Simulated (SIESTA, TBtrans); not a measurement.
## Transport through 13 atomic layers of AlAs(001), As-terminated, between Fe(100) leads (relaxed at zero bias, lead layers held)

Which level of theory is enough for the transmission of 13 atomic layers of AlAs(001), As-terminated, between Fe(100) leads (relaxed at zero bias, lead layers held)? The current runs along the third cell vector; the first and last atoms are layers of the leads.

Method: PBE, numerical atomic orbitals (DZP), PseudoDojo norm-conserving files converted to PSML; other levels are named step by step, in the first sound run; inputs show where later runs differ, in SIESTA 5.4.2 and TBtrans 5.4.2.

Most raw output is cut from this account.

### Step 1. The structure

The cell holds 47 atoms: 34 Fe, 7 As and 6 Al. Cell: a = 4.002 Å, b = 4.002 Å, c = 43.308 Å, α = 90.0°, β = 90.0°, γ = 90.0°. Regions: left electrode layer, 12 atoms (12 Fe); scattering region, 23 atoms (10 Fe, 7 As and 6 Al); right electrode layer, 12 atoms (12 Fe). The structure's axis is c.

### Step 2. Relaxation with the leads held

Contact distances set the coupling to the leads, so they are relaxed before any transport step; the lead layers are held so that they stay copies of the electrode cell.

RELAX.fdf reads:

```
SystemLabel RELAX
NumberOfAtoms 47
NumberOfSpecies 3
%block ChemicalSpeciesLabel
  1 26 Fe
  2 33 As
  3 13 Al
%endblock ChemicalSpeciesLabel
LatticeConstant 1.0 Ang
%block LatticeVectors
  4.002224 0.000000 0.000000
  0.000000 4.002224 0.000000
  0.000000 0.000000 43.307556
%endblock LatticeVectors
AtomicCoordinatesFormat Ang
%block AtomicCoordinatesAndAtomicSpecies
  0.000000 0.000000 0.707500 1
  2.001112 2.001112 0.707500 1
  2.001112 0.000000 2.122500 1
  0.000000 2.001112 2.122500 1
  0.000000 0.000000 3.537500 1
  2.001112 2.001112 3.537500 1
  2.001112 0.000000 4.952500 1
  0.000000 2.001112 4.952500 1
  0.000000 0.000000 6.367500 1
  2.001112 2.001112 6.367500 1
  2.001112 0.000000 7.782500 1
  0.000000 2.001112 7.782500 1
  0.000000 0.000000 9.197500 1
  2.001112 2.001112 9.197500 1
  2.001112 0.000000 10.612500 1
  0.000000 2.001112 10.612500 1
  0.000000 0.000000 12.256778 2
  2.001112 0.000000 13.705028 3
  2.001112 2.001112 15.153278 2
  0.000000 2.001112 16.601528 3
  0.000000 0.000000 18.049778 2
  2.001112 0.000000 19.498028 3
  2.001112 2.001112 20.946278 2
  0.000000 2.001112 22.394528 3
  0.000000 0.000000 23.842778 2
  2.001112 0.000000 25.291028 3
  2.001112 2.001112 26.739278 2
  0.000000 2.001112 28.187528 3
  0.000000 0.000000 29.635778 2
  2.001112 0.000000 31.280056 1
  0.000000 2.001112 31.280056 1
  0.000000 0.000000 32.695056 1
  2.001112 2.001112 32.695056 1
  2.001112 0.000000 34.110056 1
  0.000000 2.001112 34.110056 1
  0.000000 0.000000 35.525056 1
  2.001112 2.001112 35.525056 1
  2.001112 0.000000 36.940056 1
  0.000000 2.001112 36.940056 1
  0.000000 0.000000 38.355056 1
  2.001112 2.001112 38.355056 1
  2.001112 0.000000 39.770056 1
  0.000000 2.001112 39.770056 1
  0.000000 0.000000 41.185056 1
  2.001112 2.001112 41.185056 1
  2.001112 0.000000 42.600056 1
  0.000000 2.001112 42.600056 1
%endblock AtomicCoordinatesAndAtomicSpecies
%block DM.InitSpin
  1 2.50
  2 2.50
  3 2.50
  4 2.50
  5 2.50
  6 2.50
  7 2.50
  8 2.50
  9 2.50
  10 2.50
  11 2.50
  12 2.50
  13 2.50
  14 2.50
  15 2.50
  16 2.50
  30 2.50
  31 2.50
  32 2.50
  33 2.50
  34 2.50
  35 2.50
  36 2.50
  37 2.50
  38 2.50
  39 2.50
  40 2.50
  41 2.50
  42 2.50
  43 2.50
  44 2.50
  45 2.50
  46 2.50
  47 2.50
%endblock DM.InitSpin
XC.Functional GGA
XC.Authors PBE
PAO.BasisSize DZP
PAO.EnergyShift 0.01 Ry
PAO.SplitNorm 0.15
Mesh.Cutoff 200 Ry
ElectronicTemperature 1200 K
Spin polarized
MaxSCFIterations 100
SCF.MustConverge false
SCF.DM.Tolerance 0.001
SCF.H.Tolerance 0.01 eV
SCF.Mixer.Method Pulay
SCF.Mixer.Weight 0.1
SCF.Mixer.History 8
WriteMullikenPop 1
%block kgrid.MonkhorstPack
  3 0 0 0.0
  0 3 0 0.0
  0 0 1 0.0
%endblock kgrid.MonkhorstPack
MD.TypeOfRun Broyden
MD.Steps 14
MD.MaxForceTol 0.1 eV/Ang
MD.MaxDispl 0.15 Ang
Geometry.Must.Converge false
WriteForces true
WriteMDXmol true
%block Geometry.Constraints
  atom [1 -- 12]
  atom [36 -- 47]
%endblock Geometry.Constraints
```

The run is started by

```console
OMP_NUM_THREADS=1 mpirun -n 4 siesta RELAX.fdf > relax.out
```

Wall time 19 min (4 MPI ranks of Arm Neoverse V2, shared host); peak memory 1.4 GiB.

The steps of the relaxation:

| step | energy less that of the first step (eV) |
| --- | --- |
| 1 | 0.0000 |
| 2 | -0.0239 |
| 3 | -0.0630 |

The atoms that moved most (Å):

| atom | dx | dy | dz | length |
| --- | --- | --- | --- | --- |
| As17 | 0.000 | 0.000 | -0.046 | 0.046 |
| As29 | 0.000 | 0.000 | 0.046 | 0.046 |
| Fe16 | 0.000 | 0.000 | 0.042 | 0.042 |
| Fe30 | 0.000 | 0.000 | -0.040 | 0.040 |
| Al18 | 0.000 | 0.000 | 0.015 | 0.015 |
| Al28 | 0.000 | 0.000 | -0.015 | 0.015 |
| As27 | 0.000 | 0.000 | 0.011 | 0.011 |
| As19 | 0.000 | 0.000 | -0.010 | 0.010 |

Numbers from this step:

| Item | Value |
| --- | --- |
| free energy | -136505.4152 eV |
| Fermi energy | -4.193 eV |
| orbitals | 850 |
| largest force component on a free atom | 0.09778 eV/Å |
| geometry steps | 4 |

Mulliken moment by element, in μB:

| element | atoms | mean | spread (r.m.s.) | least | largest |
| --- | --- | --- | --- | --- | --- |
| Fe | 34 | 2.30 | 0.15 | 2.21 | 2.71 |
| As | 7 | -0.03 | 0.04 | -0.09 | 0.01 |
| Al | 6 | 0.01 | 0.01 | 0.00 | 0.03 |

The atoms farthest from the mean of their element:

| atom | x, y, z (Å) | Mulliken moment (μB) |
| --- | --- | --- |
| Fe15 | 2.00, 0.00, 10.61 | 2.71 |
| Fe31 | 0.00, 2.00, 31.28 | 2.71 |
| Fe16 | 0.00, 2.00, 10.65 | 2.65 |
| Fe30 | 2.00, 0.00, 31.24 | 2.65 |
| Fe33 | 2.00, 2.00, 32.70 | 2.43 |
| Fe14 | 2.00, 2.00, 9.19 | 2.43 |
| Fe38 | 2.00, 0.00, 36.94 | 2.21 |
| Fe8 | 0.00, 2.00, 4.95 | 2.21 |

The path lists 3 of the run's 4 geometries; the energy of the last one is missing from the table. From the first geometry to the last the energy changes by -0.0649 eV.

### Step 3. The electrode

This step: PBE, numerical atomic orbitals (DZP), PseudoDojo norm-conserving files converted to PSML; periodic bulk run (SIESTA 5.4.2).

System of this step: principal layer of the lead. The cell holds 12 atoms: 12 Fe. Its edges and angles: a = 4.002 Å, b = 4.002 Å, c = 8.490 Å, α = 90.0°, β = 90.0°, γ = 90.0°. The structure's axis is c.

First the electrode alone: a periodic run of one principal layer, saved for the self-energies. Its Fermi level is the reference for all that follows.

ELEC.fdf reads:

```
SystemLabel ELEC
NumberOfAtoms 12
NumberOfSpecies 3
%block ChemicalSpeciesLabel
  1 26 Fe
  2 33 As
  3 13 Al
%endblock ChemicalSpeciesLabel
LatticeConstant 1.0 Ang
%block LatticeVectors
  4.002224 0.000000 0.000000
  0.000000 4.002224 0.000000
  0.000000 0.000000 8.490000
%endblock LatticeVectors
AtomicCoordinatesFormat Ang
%block AtomicCoordinatesAndAtomicSpecies
  0.000000 0.000000 0.707500 1
  2.001112 2.001112 0.707500 1
  2.001112 0.000000 2.122500 1
  0.000000 2.001112 2.122500 1
  0.000000 0.000000 3.537500 1
  2.001112 2.001112 3.537500 1
  2.001112 0.000000 4.952500 1
  0.000000 2.001112 4.952500 1
  0.000000 0.000000 6.367500 1
  2.001112 2.001112 6.367500 1
  2.001112 0.000000 7.782500 1
  0.000000 2.001112 7.782500 1
%endblock AtomicCoordinatesAndAtomicSpecies
%block DM.InitSpin
  1 2.50
  2 2.50
  3 2.50
  4 2.50
  5 2.50
  6 2.50
  7 2.50
  8 2.50
  9 2.50
  10 2.50
  11 2.50
  12 2.50
%endblock DM.InitSpin
XC.Functional GGA
XC.Authors PBE
PAO.BasisSize DZP
PAO.EnergyShift 0.01 Ry
PAO.SplitNorm 0.15
Mesh.Cutoff 300 Ry
ElectronicTemperature 300 K
Spin polarized
MaxSCFIterations 200
SCF.MustConverge true
SCF.DM.Tolerance 0.0001
SCF.H.Tolerance 0.001 eV
SCF.Mixer.Method Pulay
SCF.Mixer.Weight 0.05
SCF.Mixer.History 10
WriteMullikenPop 1
%block kgrid.MonkhorstPack
  6 0 0 0.0
  0 6 0 0.0
  0 0 12 0.0
%endblock kgrid.MonkhorstPack
Diag.ParallelOverK true
TS.HS.Save true
TS.DE.Save true
```

The run is started by

```console
OMP_NUM_THREADS=1 mpirun -n 4 siesta ELEC.fdf > periodic.lead.out
```

Wall time 88 s (4 MPI ranks); peak memory 0.95 GiB.

Numbers from this step:

* free energy: -40915.9490 eV
* Fermi energy: -4.727 eV
* orbitals: 228
* largest coupling past the next principal layer: 0 eV

Mulliken moment by atom:

| atom | Mulliken moment (μB) |
| --- | --- |
| Fe1 | 2.22 |
| Fe2 | 2.22 |
| Fe3 | 2.22 |
| Fe4 | 2.22 |
| Fe5 | 2.22 |
| Fe6 | 2.22 |
| Fe7 | 2.22 |
| Fe8 | 2.22 |
| Fe9 | 2.22 |
| Fe10 | 2.22 |
| Fe11 | 2.22 |
| Fe12 | 2.22 |

SIESTA lists orbital radii in bohr. The longest on the lead's atoms, 6.58 bohr, is 3.48 Å, so two such orbitals overlap up to 6.96 Å; the nearest atoms of layers two apart are 10.11 Å apart. The projectors of the pseudopotentials let the Hamiltonian reach a little farther than the overlap.

The open system couples each principal layer to its neighbours alone. The stored Hamiltonian has no element past the next layer.

### Step 4. Self-consistent junction, 0 V, case PBE, DZP, periodic

This step: PBE, numerical atomic orbitals (DZP), PseudoDojo norm-conserving files converted to PSML; periodic run of the junction (SIESTA 5.4.2).

System of this step: 13 atomic layers of AlAs(001), As-terminated, between Fe(100) leads as built, then relaxed. The cell holds 47 atoms: 34 Fe, 7 As and 6 Al. Cell: a = 4.002 Å, b = 4.002 Å, c = 43.308 Å, α = 90.0°, β = 90.0°, γ = 90.0°. Regions: left electrode layer, 12 atoms (12 Fe); scattering region, 23 atoms (10 Fe, 7 As and 6 Al); right electrode layer, 12 atoms (12 Fe). The structure's axis is c.

The junction runs as a periodic cell, and its Hamiltonian is saved for the transmission.

DEV.fdf reads:

```
SystemLabel DEV
NumberOfAtoms 47
NumberOfSpecies 3
%block ChemicalSpeciesLabel
  1 26 Fe
  2 33 As
  3 13 Al
%endblock ChemicalSpeciesLabel
LatticeConstant 1.0 Ang
%block LatticeVectors
  4.002224 0.000000 0.000000
  0.000000 4.002224 0.000000
  0.000000 0.000000 43.307556
%endblock LatticeVectors
AtomicCoordinatesFormat Ang
%block AtomicCoordinatesAndAtomicSpecies
  0.000000 0.000000 0.707500 1
  2.001112 2.001112 0.707500 1
  2.001112 0.000000 2.122500 1
  0.000000 2.001112 2.122500 1
  0.000000 0.000000 3.537500 1
  2.001112 2.001112 3.537500 1
  2.001112 0.000000 4.952500 1
  0.000000 2.001112 4.952500 1
  0.000000 0.000000 6.367500 1
  2.001112 2.001112 6.367500 1
  2.001112 0.000000 7.782500 1
  0.000000 2.001112 7.782500 1
  0.000000 0.000000 9.189630 1
  2.001112 2.001112 9.188332 1
  2.001112 0.000000 10.612933 1
  -0.000000 2.001112 10.654342 1
  0.000000 0.000000 12.210624 2
  2.001112 0.000000 13.720117 3
  2.001112 2.001112 15.143091 2
  0.000000 2.001112 16.599999 3
  0.000000 0.000000 18.049674 2
  2.001112 0.000000 19.498663 3
  2.001112 2.001112 20.945756 2
  0.000000 2.001112 22.393786 3
  0.000000 0.000000 23.843240 2
  2.001112 0.000000 25.292778 3
  2.001112 2.001112 26.750539 2
  0.000000 2.001112 28.172709 3
  0.000000 -0.000000 29.681641 2
  2.001112 0.000000 31.240078 1
  0.000000 2.001112 31.282334 1
  0.000000 0.000000 32.702354 1
  2.001112 2.001112 32.702972 1
  2.001112 0.000000 34.113250 1
  0.000000 2.001112 34.115860 1
  0.000000 0.000000 35.525056 1
  2.001112 2.001112 35.525056 1
  2.001112 0.000000 36.940056 1
  0.000000 2.001112 36.940056 1
  0.000000 0.000000 38.355056 1
  2.001112 2.001112 38.355056 1
  2.001112 0.000000 39.770056 1
  0.000000 2.001112 39.770056 1
  0.000000 0.000000 41.185056 1
  2.001112 2.001112 41.185056 1
  2.001112 0.000000 42.600056 1
  0.000000 2.001112 42.600056 1
%endblock AtomicCoordinatesAndAtomicSpecies
%block DM.InitSpin
  1 2.50
  2 2.50
  3 2.50
  4 2.50
  5 2.50
  6 2.50
  7 2.50
  8 2.50
  9 2.50
  10 2.50
  11 2.50
  12 2.50
  13 2.50
  14 2.50
  15 2.50
  16 2.50
  30 2.50
  31 2.50
  32 2.50
  33 2.50
  34 2.50
  35 2.50
  36 2.50
  37 2.50
  38 2.50
  39 2.50
  40 2.50
  41 2.50
  42 2.50
  43 2.50
  44 2.50
  45 2.50
  46 2.50
  47 2.50
%endblock DM.InitSpin
XC.Functional GGA
XC.Authors PBE
PAO.BasisSize DZP
PAO.EnergyShift 0.01 Ry
PAO.SplitNorm 0.15
Mesh.Cutoff 300 Ry
ElectronicTemperature 300 K
Spin polarized
MaxSCFIterations 200
SCF.MustConverge true
SCF.DM.Tolerance 0.0001
SCF.H.Tolerance 0.001 eV
SCF.Mixer.Method Pulay
SCF.Mixer.Weight 0.05
SCF.Mixer.History 10
WriteMullikenPop 1
%block kgrid.MonkhorstPack
  6 0 0 0.0
  0 6 0 0.0
  0 0 2 0.0
%endblock kgrid.MonkhorstPack
%block TS.Elecs
  Left
  Right
%endblock TS.Elecs
%block TS.Elec.Left
  HS ELEC.TSHS
  DM-init bulk
  chemical-potential Left
  semi-inf-direction -A3
  electrode-position 1
  bulk true
  Eta 0.0001 eV
  Out-of-core true
  tbt.Out-of-core false
%endblock TS.Elec.Left
%block TS.Elec.Right
  HS ELEC.TSHS
  DM-init bulk
  chemical-potential Right
  semi-inf-direction +A3
  electrode-position end -1
  bulk true
  Eta 0.0001 eV
  Out-of-core true
  tbt.Out-of-core false
%endblock TS.Elec.Right
%block TS.ChemPots
  Left
  Right
%endblock TS.ChemPots
%block TS.ChemPot.Left
  mu V/2
  contour.eq
    begin
      C-Left
      T-Left
    end
%endblock TS.ChemPot.Left
%block TS.Contour.C-Left
  part circle
  from -110.0 eV + V/2 to -10 kT + V/2
  points 40
  method g-legendre
%endblock TS.Contour.C-Left
%block TS.Contour.T-Left
  part tail
  from prev to inf
  points 10
  method g-fermi
%endblock TS.Contour.T-Left
%block TS.ChemPot.Right
  mu -V/2
  contour.eq
    begin
      C-Right
      T-Right
    end
%endblock TS.ChemPot.Right
%block TS.Contour.C-Right
  part circle
  from -110.0 eV - V/2 to -10 kT - V/2
  points 40
  method g-legendre
%endblock TS.Contour.C-Right
%block TS.Contour.T-Right
  part tail
  from prev to inf
  points 10
  method g-fermi
%endblock TS.Contour.T-Right
TS.Elecs.Neglect.Principal true
TS.Contours.Eq.Pole 2.5 eV
%block TS.Contours.nEq
  neq
%endblock TS.Contours.nEq
%block TS.Contour.nEq.neq
  part line
  from -|V|/2 - 5 kT to |V|/2 + 5 kT
  delta 0.02 eV
  method mid-rule
%endblock TS.Contour.nEq.neq
Diag.ParallelOverK true
SaveElectrostaticPotential true
DM.UseSaveDM true
SolutionMethod diagon
TS.HS.Save true
```

The run is started by

```console
OMP_NUM_THREADS=1 mpirun -n 4 siesta DEV.fdf > periodic.scf0.out
```

Run time: 54 min. Hardware: 4 MPI ranks; peak memory 2.1 GiB.

This step gave:

```
free energy  : -136504.8756 eV
Fermi energy : -4.194 eV
orbitals     : 850
```

Mulliken moment by element, in μB:

| element | atoms | mean | spread (r.m.s.) | least | largest |
| --- | --- | --- | --- | --- | --- |
| Fe | 34 | 2.31 | 0.16 | 2.19 | 2.72 |
| As | 7 | -0.03 | 0.05 | -0.10 | 0.01 |
| Al | 6 | 0.01 | 0.01 | 0.00 | 0.03 |

The atoms farthest from the mean of their element:

| atom | x, y, z (Å) | Mulliken moment (μB) |
| --- | --- | --- |
| Fe15 | 2.00, 0.00, 10.61 | 2.72 |
| Fe31 | 0.00, 2.00, 31.28 | 2.72 |
| Fe16 | 0.00, 2.00, 10.65 | 2.66 |
| Fe30 | 2.00, 0.00, 31.24 | 2.66 |
| Fe33 | 2.00, 2.00, 32.70 | 2.44 |
| Fe14 | 2.00, 2.00, 9.19 | 2.44 |
| Fe47 | 0.00, 2.00, 42.60 | 2.19 |
| Fe46 | 2.00, 0.00, 42.60 | 2.19 |

This run is periodic; the leads' self-energies come in only at the next step.

(Part 1 of 3 ends here.)

[Logs are printed without paths, hosts, clocks, repeated set-up lines and the standing remarks that a program may print on its own settings, such as how far it seeks lower states.]

[Hosts, paths, dates, database ids (printed as entryN), source tags and the programs' standing remarks are cut or masked in the printed files.]
